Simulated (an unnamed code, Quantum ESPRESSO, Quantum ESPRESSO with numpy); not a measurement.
# Quantum ESPRESSO and the unnamed code on the carriers of ZnH2 (invented, CdI2 type), part 3 of 4

Aim: do two plane-wave programs agree on the gap, masses and deformation potentials of ZnH2 (invented, CdI2 type)?

Quantum ESPRESSO 7.5 and the unnamed code; DFT PBEsol, scalar-relativistic, plane waves, GBRV ultrasoft pseudopotentials (the session's first sound run).

So far, gap (eV): step 4 (effective masses, Quantum ESPRESSO) 1.69. Also hole density-of-states mass at 300 K (m_e): step 5 (transport from the interpolated bands, Quantum ESPRESSO) 2.05.

## Step 6: Deformation potentials, Quantum ESPRESSO

Levels of different cells share no zero. Differences between bands need none; single edges are taken against the potential at the nuclei and a deep semicore band.

Numbers from this step:

- modulus for uniform scaling (Voigt): 42.7 GPa
- conduction volume potential: -4.552 eV, from the deepest semicore band
- valence volume potential: -2.498 eV, from the deepest semicore band
- longitudinal constants: 120.7, 120.7, 17.6 GPa, along x, y and z of the run's Cartesian frame, ions relaxed
- effective acoustic potentials: 6.06, 2.99 eV, electrons and holes, as the scattering model takes them: the volume part, with a shear part where a uniaxial potential or b and d were obtained; below cubic symmetry the r.m.s. over the strain directions that were run, each counted once
- bulk modulus: 14.8 GPa
- volume deformation potential of the gap: -2.054 eV, dE_gap/dlnV
- pressure coefficient of the gap: -198.4 meV/GPa

Central differences at +-0.01; hydro per unit volume strain; mean over a degenerate set; potential at the nuclei: smooth potential under a Gaussian of 0.2 Å, mean over atoms; neither reference gives absolute potentials. Deformation, by row:

| strain | band | point | kx (Å⁻¹) | ky (Å⁻¹) | kz (Å⁻¹) | dE/d(strain), from the electrostatic potential at the nuclei (eV) | the same from the deepest semicore band (eV) | lowest branch less the mean (eV) | highest branch less the mean (eV) |
| --- | --- | --- | --- | --- | --- | --- | --- | --- | --- |
| hydro | conduction | K | -1.529 | 0 | 0 | -4.47 | -4.552 | - | - |
| hydro | conduction | (0,0.44,-0.42) | -1.011 | 0.584 | 0.616 | -0.816 | -0.899 | - | - |
| hydro | valence | Γ-K 0.70 | -1.077 | 0 | 0 | -2.416 | -2.498 | - | - |
| xx | conduction | K | -1.529 | 0 | 0 | -7.991 | -8.149 | - | - |
| xx | conduction | (0,0.44,-0.42) | -1.011 | 0.584 | 0.616 | -5.384 | -5.541 | - | - |
| xx | conduction | (0,0.44,-0.42) | 0 | -1.167 | 0.616 | 3.544 | 3.387 | - | - |
| xx | valence | Γ-K 0.70 | -1.077 | 0 | 0 | -6.221 | -6.378 | - | - |
| xx | valence | Γ-K 0.70 | -0.539 | -0.933 | 0 | -0.853 | -1.01 | - | - |
| zz | conduction | K | -1.529 | 0 | 0 | 2.574 | 2.637 | - | - |
| zz | conduction | (0,0.44,-0.42) | -1.011 | 0.584 | 0.616 | 2.387 | 2.449 | - | - |
| zz | valence | Γ-K 0.70 | -1.077 | 0 | 0 | -1.956 | -1.893 | - | - |

One per cent more volume, by uniform scaling, moves the gap of 1.69 eV by -21 meV.

## Step 7: Zone-centre phonons and dielectric response, Quantum ESPRESSO

Polar scattering is set by the two dielectric constants and the longitudinal optical modes, which linear response at the zone centre gives.

This step: DFT PBEsol, scalar-relativistic, plane waves, GBRV ultrasoft pseudopotentials (Quantum ESPRESSO 7.5).

Input file ph.in:

```
phonons
 &inputph
    prefix='x',
    outdir='./tmp',
    fildyn='g.dyn',
    tr2_ph=1.0d-16,
    epsil=.true.,
 /
0.000000000 0.000000000 0.000000000
```

Input file scf.in:

```
 &control
    calculation='scf',
    prefix='x',
    outdir='./tmp',
    pseudo_dir='./pseudo',
    tprnfor=.true.,
    tstress=.true.,
 /
 &system
    ibrav=0,
    nat=3,
    ntyp=2,
    ecutwfc=45.0,
    ecutrho=270.0,
    occupations='fixed',
    nbnd=13,
 /
 &electrons
    conv_thr=1.0d-12,
    mixing_beta=0.7,
    electron_maxstep=100,
 /
ATOMIC_SPECIES
 Zn     65.3800  Zn.upf
 H       1.0080  H.upf
CELL_PARAMETERS angstrom
     2.738822205    0.000000000    0.000000000
    -1.369411103    2.371889606    0.000000000
     0.000000000    0.000000000    4.262202540
ATOMIC_POSITIONS crystal
 Zn     0.000000000   0.000000000   0.000000000
 H      0.333333333   0.666666667   0.231082418
 H      0.666666667   0.333333333   0.768917582
K_POINTS automatic
 9 9 6 0 0 0
```

Run with:

```bash
$ OMP_NUM_THREADS=1 mpirun -n 4 ph.x -nk 4 -in ph.in > ph.out
```

Log:

```text
[banner, memory and clock lines left out]
Program PHONON v.7.5

     ./tmp/x.save/

     IMPORTANT: XC functional enforced from input :
     Exchange-correlation= PBESOL
                           (   1   4  10   8   0   0   0)
     Any further DFT definition will be discarded
     Please, verify this is what you really want

     G-vector sticks info

     Reading collected, re-writing distributed wavefunctions in ./tmp/

     Number and degeneracy of irreps per q-point
       N         xq(1)         xq(2)         xq(3)   N irreps
       1   0.000000000   0.000000000   0.000000000       6
        1   2   1   1   2   2

     Calculation of q =    0.0000000   0.0000000   0.0000000

     phonons

     bravais-lattice index     =            0
     lattice parameter (alat)  =       5.1756  a.u.
     unit-cell volume          =     186.8482 (a.u.)^3
     number of atoms/cell      =            3
     number of atomic types    =            2
     kinetic-energy cut-off    =      45.0000  Ry
     charge density cut-off    =     270.0000  Ry
     convergence threshold     =      1.0E-16
     beta                      =       0.7000
     number of iterations used =            4
     Exchange-correlation= PBESOL
                           (   1   4  10   8   0   0   0)

     celldm(1)=    5.17562  celldm(2)=    0.00000  celldm(3)=    0.00000
     celldm(4)=    0.00000  celldm(5)=    0.00000  celldm(6)=    0.00000

     crystal axes: (cart. coord. in units of alat)
               a(1) = (  1.0000  0.0000  0.0000 )
               a(2) = ( -0.5000  0.8660  0.0000 )
               a(3) = (  0.0000  0.0000  1.5562 )

     reciprocal axes: (cart. coord. in units 2 pi/alat)
               b(1) = (  1.0000  0.5774 -0.0000 )
               b(2) = (  0.0000  1.1547  0.0000 )
               b(3) = (  0.0000 -0.0000  0.6426 )

     Atoms inside the unit cell:

     Cartesian axes

     site n.  atom      mass           positions (alat units)
        1  Zn     65.3800   tau(    1) = (    0.00000    0.00000    0.00000  )
        2  H       1.0080   tau(    2) = (   -0.00000    0.57735    0.35961  )
        3  H       1.0080   tau(    3) = (    0.50000    0.28868    1.19660  )

     Computing dynamical matrix for
                    q = (   0.0000000   0.0000000   0.0000000 )

     13 Sym.Ops. (with q -> -q+G )

     G cutoff =  183.2017  (  14053 G-vectors)     FFT grid: ( 27, 27, 45)
     G cutoff =  122.1345  (   7571 G-vectors)  smooth grid: ( 24, 24, 36)
     number of k points=    62
                       cart. coord. in units 2pi/alat
        k(    1) = (   0.0000000   0.0000000   0.0000000), wk =   0.0041152
        k(    2) = (   0.0000000   0.0000000   0.1070973), wk =   0.0082305
        k(    3) = (   0.0000000   0.0000000   0.2141946), wk =   0.0082305
        k(    4) = (   0.0000000   0.0000000  -0.3212919), wk =   0.0041152
        k(    5) = (   0.0000000   0.1283001   0.0000000), wk =   0.0246914
        k(    6) = (   0.0000000   0.1283001   0.1070973), wk =   0.0246914
        k(    7) = (   0.0000000   0.1283001   0.2141946), wk =   0.0246914
        k(    8) = (   0.0000000   0.1283001  -0.3212919), wk =   0.0246914
        k(    9) = (   0.0000000   0.2566001   0.0000000), wk =   0.0246914
        k(   10) = (   0.0000000   0.2566001   0.1070973), wk =   0.0246914
        k(   11) = (   0.0000000   0.2566001   0.2141946), wk =   0.0246914
        k(   12) = (   0.0000000   0.2566001  -0.3212919), wk =   0.0246914
        k(   13) = (   0.0000000   0.3849002   0.0000000), wk =   0.0246914
        k(   14) = (   0.0000000   0.3849002   0.1070973), wk =   0.0246914
        k(   15) = (   0.0000000   0.3849002   0.2141946), wk =   0.0246914
        k(   16) = (   0.0000000   0.3849002  -0.3212919), wk =   0.0246914
[...]
k(   55) = (   0.0000000   0.5132002  -0.1070973), wk =   0.0246914
        k(   56) = (   0.0000000   0.5132002  -0.2141946), wk =   0.0246914
        k(   57) = (  -0.1111111   0.3207501  -0.1070973), wk =   0.0493827
        k(   58) = (  -0.1111111   0.3207501  -0.2141946), wk =   0.0493827
        k(   59) = (  -0.1111111   0.4490502  -0.1070973), wk =   0.0493827
        k(   60) = (  -0.1111111   0.4490502  -0.2141946), wk =   0.0493827
        k(   61) = (  -0.2222222   0.5132002  -0.1070973), wk =   0.0493827
        k(   62) = (  -0.2222222   0.5132002  -0.2141946), wk =   0.0493827

     PseudoPot. # 1 for Zn read from file:
     ./pseudo/Zn.upf
     Pseudo is Ultrasoft, Zval = 20.0
     Using radial grid of  943 points,  6 beta functions with:
                l(1) =   0
                l(2) =   0
                l(3) =   1
                l(4) =   1
                l(5) =   2
                l(6) =   2
     Q(r) pseudized with  8 coefficients,  rinner =    1.100   1.100   1.100
                                                       1.100   1.100

     PseudoPot. # 2 for H  read from file:
     ./pseudo/H.upf
     Pseudo is Ultrasoft, Zval =  1.0
     Using radial grid of  615 points,  2 beta functions with:
                l(1) =   0
                l(2) =   0
     Q(r) pseudized with  8 coefficients,  rinner =    0.700

     Mode symmetry, D_3d (-3m)  point group:

     Electric field:
     Dielectric constant
     Born effective charges as d Force / d E

     Atomic displacements:
     There are    6 irreducible representations

     Representation     1      1 modes -  To be done

     Representation     2      2 modes -  To be done

     Representation     3      1 modes -  To be done

     Representation     4      1 modes -  To be done

     Representation     5      2 modes -  To be done

     Representation     6      2 modes -  To be done

     Alpha used in Ewald sum =   2.6000

     Electric Fields Calculation

      thresh= 1.000E-02 alpha_mix =  0.700 |ddv_scf|^2 =  1.542E-06

      thresh= 1.242E-04 alpha_mix =  0.700 |ddv_scf|^2 =  4.289E-07

      thresh= 6.549E-05 alpha_mix =  0.700 |ddv_scf|^2 =  2.266E-09

      thresh= 4.760E-06 alpha_mix =  0.700 |ddv_scf|^2 =  2.017E-11

      thresh= 4.491E-07 alpha_mix =  0.700 |ddv_scf|^2 =  2.366E-13

      thresh= 4.865E-08 alpha_mix =  0.700 |ddv_scf|^2 =  1.318E-15

      thresh= 3.630E-09 alpha_mix =  0.700 |ddv_scf|^2 =  6.455E-17

     End of electric fields calculation

          Dielectric constant in cartesian axis

          (       9.147476058       0.000000002       0.000000000 )
          (       0.000000002       9.147476058       0.000000000 )
          (       0.000000000      -0.000000000       3.970289201 )

          Effective charges (d Force / dE) in cartesian axis without acoustic sum rule applied (asr)

           atom    1  Zn    Mean Z*:        1.89431
      Ex  (        2.47463       -0.00000        0.00000 )
      Ey  (       -0.00000        2.47463       -0.00000 )
      Ez  (       -0.00000       -0.00000        0.73368 )
           atom    2  H     Mean Z*:       -0.94805
      Ex  (       -1.23758       -0.00000        0.00000 )
      Ey  (       -0.00000       -1.23758        0.00000 )
      Ez  (        0.00000        0.00000       -0.36899 )
           atom    3  H     Mean Z*:       -0.94805
      Ex  (       -1.23758       -0.00000        0.00000 )
      Ey  (       -0.00000       -1.23758        0.00000 )
      Ez  (        0.00000        0.00000       -0.36899 )

          Effective charges Sum: Mean:       -0.00179
             -0.00053       -0.00000       -0.00000
             -0.00000       -0.00053       -0.00000
              0.00000       -0.00000       -0.00430

          Effective charges (d Force / dE) in cartesian axis with asr applied:
           atom    1  Zn    Mean Z*:        1.89491
      E*x (        2.47480       -0.00000        0.00000 )
      E*y (       -0.00000        2.47480       -0.00000 )
      E*z (       -0.00000       -0.00000        0.73511 )
           atom    2  H     Mean Z*:       -0.94745
      E*x (       -1.23740        0.00000        0.00000 )
      E*y (        0.00000       -1.23740        0.00000 )
      E*z (        0.00000        0.00000       -0.36756 )
           atom    3  H     Mean Z*:       -0.94745
      E*x (       -1.23740        0.00000        0.00000 )
      E*y (        0.00000       -1.23740        0.00000 )
      E*z (        0.00000        0.00000       -0.36756 )

     Representation #   1 mode #   1

     Self-consistent Calculation

      thresh= 1.000E-02 alpha_mix =  0.700 |ddv_scf|^2 =  1.280E-06

      thresh= 1.131E-04 alpha_mix =  0.700 |ddv_scf|^2 =  2.599E-07

      thresh= 5.098E-05 alpha_mix =  0.700 |ddv_scf|^2 =  6.352E-08

      thresh= 2.520E-05 alpha_mix =  0.700 |ddv_scf|^2 =  3.365E-10

      thresh= 1.834E-06 alpha_mix =  0.700 |ddv_scf|^2 =  5.620E-12

      thresh= 2.371E-07 alpha_mix =  0.700 |ddv_scf|^2 =  2.096E-14

      thresh= 1.448E-08 alpha_mix =  0.700 |ddv_scf|^2 =  1.319E-15

      thresh= 3.632E-09 alpha_mix =  0.700 |ddv_scf|^2 =  9.089E-18

     End of self-consistent calculation

     Convergence has been achieved

     Representation #   2 modes #   2   3

     Self-consistent Calculation

      thresh= 1.000E-02 alpha_mix =  0.700 |ddv_scf|^2 =  1.212E-08

[...]
End of self-consistent calculation

     Convergence has been achieved

     Representation #   3 mode #   4

     Self-consistent Calculation

[...]
End of self-consistent calculation

     Convergence has been achieved

     Representation #   4 mode #   5

     Self-consistent Calculation

[...]
End of self-consistent calculation

     Convergence has been achieved

     Representation #   5 modes #   6   7

     Self-consistent Calculation

[...]
thresh= 2.338E-08 alpha_mix =  0.700 |ddv_scf|^2 =  9.333E-17

     End of self-consistent calculation

     Convergence has been achieved

     Representation #   6 modes #   8   9

     Self-consistent Calculation

      thresh= 1.000E-02 alpha_mix =  0.700 |ddv_scf|^2 =  4.294E-05

      thresh= 6.553E-04 alpha_mix =  0.700 |ddv_scf|^2 =  5.243E-07

      thresh= 7.241E-05 alpha_mix =  0.700 |ddv_scf|^2 =  3.270E-09

      thresh= 5.719E-06 alpha_mix =  0.700 |ddv_scf|^2 =  5.010E-11

      thresh= 7.078E-07 alpha_mix =  0.700 |ddv_scf|^2 =  1.687E-13

      thresh= 4.107E-08 alpha_mix =  0.700 |ddv_scf|^2 =  1.294E-15

      thresh= 3.598E-09 alpha_mix =  0.700 |ddv_scf|^2 =  7.160E-17

     End of self-consistent calculation

     Convergence has been achieved

     Number of q in the star =    1
     List of q in the star:
          1   0.000000000   0.000000000   0.000000000

          Dielectric constant in cartesian axis

          (       9.147476058       0.000000002       0.000000000 )
          (       0.000000002       9.147476058       0.000000000 )
          (       0.000000000      -0.000000000       3.970289201 )

          Effective charges (d Force / dE) in cartesian axis without acoustic sum rule applied (asr)

           atom    1  Zn    Mean Z*:        1.89431
      Ex  (        2.47463       -0.00000        0.00000 )
      Ey  (       -0.00000        2.47463       -0.00000 )
      Ez  (       -0.00000       -0.00000        0.73368 )
           atom    2  H     Mean Z*:       -0.94805
      Ex  (       -1.23758       -0.00000        0.00000 )
      Ey  (       -0.00000       -1.23758        0.00000 )
      Ez  (        0.00000        0.00000       -0.36899 )
           atom    3  H     Mean Z*:       -0.94805
      Ex  (       -1.23758       -0.00000        0.00000 )
      Ey  (       -0.00000       -1.23758        0.00000 )
      Ez  (        0.00000        0.00000       -0.36899 )

          Effective charges Sum: Mean:       -0.00179
             -0.00053       -0.00000       -0.00000
             -0.00000       -0.00053       -0.00000
              0.00000       -0.00000       -0.00430

          Effective charges (d Force / dE) in cartesian axis with asr applied:
           atom    1  Zn    Mean Z*:        1.89491
      E*x (        2.47480       -0.00000        0.00000 )
      E*y (       -0.00000        2.47480       -0.00000 )
      E*z (       -0.00000       -0.00000        0.73511 )
           atom    2  H     Mean Z*:       -0.94745
      E*x (       -1.23740        0.00000        0.00000 )
      E*y (        0.00000       -1.23740        0.00000 )
      E*z (        0.00000        0.00000       -0.36756 )
           atom    3  H     Mean Z*:       -0.94745
      E*x (       -1.23740        0.00000        0.00000 )
      E*y (        0.00000       -1.23740        0.00000 )
      E*z (        0.00000        0.00000       -0.36756 )

     Diagonalizing the dynamical matrix

     q = (    0.000000000   0.000000000   0.000000000 )

 **************************************************************************
     freq (    1) =      -0.661709 [THz] =     -22.072237 [cm-1]
     freq (    2) =      -0.605726 [THz] =     -20.204828 [cm-1]
     freq (    3) =      -0.605726 [THz] =     -20.204828 [cm-1]
     freq (    4) =      12.574769 [THz] =     419.449139 [cm-1]
     freq (    5) =      12.574769 [THz] =     419.449139 [cm-1]
     freq (    6) =      27.921669 [THz] =     931.366620 [cm-1]
     freq (    7) =      29.658061 [THz] =     989.286443 [cm-1]
     freq (    8) =      29.658061 [THz] =     989.286443 [cm-1]
     freq (    9) =      34.141100 [THz] =    1138.824497 [cm-1]
 **************************************************************************

     Mode symmetry, D_3d (-3m)  point group:

     freq (   1-   1) =        -22.1  [cm-1]   --> A_2u L_2'       I
     freq (   2-   3) =        -20.2  [cm-1]   --> E_u  L_3'       I
     freq (   4-   5) =        419.4  [cm-1]   --> E_u  L_3'       I
     freq (   6-   6) =        931.4  [cm-1]   --> A_2u L_2'       I
     freq (   7-   8) =        989.3  [cm-1]   --> E_g  L_3        R
     freq (   9-   9) =       1138.8  [cm-1]   --> A_1g L_1        R
```

ε∞:

```
9.15 0.00 0.00
0.00 9.15 0.00
0.00 0.00 3.97
```

Born charge (rows field, columns displacement), before the sum rule (e), principal values of the symmetric part by kind of site:

| atom | atoms with these values | low | middle | high | mean |
| --- | --- | --- | --- | --- | --- |
| Zn1 | 1 | 0.73 | 2.47 | 2.47 | 1.89 |
| H2 | 2 | -1.24 | -1.24 | -0.37 | -0.95 |

In full for H2:

```
-1.24  0.00  0.00
 0.00 -1.24  0.00
 0.00  0.00 -0.37
```

Normalised displacements of the dynamical-matrix file; no sum rule. Modes at Γ, with each element's share of the kinetic energy (negative means imaginary):

| mode | frequency (cm⁻¹) | symmetry | Zn % | H % |
| --- | --- | --- | --- | --- |
| 1 | -22.1 | A_2u L_2' I | 97 | 3 |
| 2 | -20.2 | E_u L_3' I | 97 | 3 |
| 3 | -20.2 | E_u L_3' I | 97 | 3 |
| 4 | 419.4 | E_u L_3' I | 3 | 97 |
| 5 | 419.4 | E_u L_3' I | 3 | 97 |
| 6 | 931.4 | A_2u L_2' I | 3 | 97 |
| 7 | 989.3 | E_g L_3 R | 0 | 100 |
| 8 | 989.3 | E_g L_3 R | 0 | 100 |
| 9 | 1138.8 | A_1g L_1 R | 0 | 100 |

Displacements in mode 1 (-22.1 cm⁻¹), the largest set to 1:
```
Zn1 0.00 0.00 1.00
H2  0.00 0.00 1.00
H3  0.00 0.00 1.00
```

Displacements in mode 9 (1138.8 cm⁻¹), the largest set to 1:
```
Zn1  0.00  0.00  0.00
H2   0.00  0.00 -1.00
H3   0.00  0.00  1.00
```

The three lowest modes stand at up to 22 cm⁻¹ in size, where pure translations would give zero.

(Part 3 of 4 ends here.)

[Launcher and loader lines and one remark on files are left out of these logs.]

[Logs are printed without paths, hosts, clocks, repeated set-up lines and the standing remarks that a program may print on its own settings, such as how far it seeks lower states.]

[Hosts, paths, dates, database ids (printed as entryN), source tags and the programs' standing remarks are cut or masked in the printed files.]
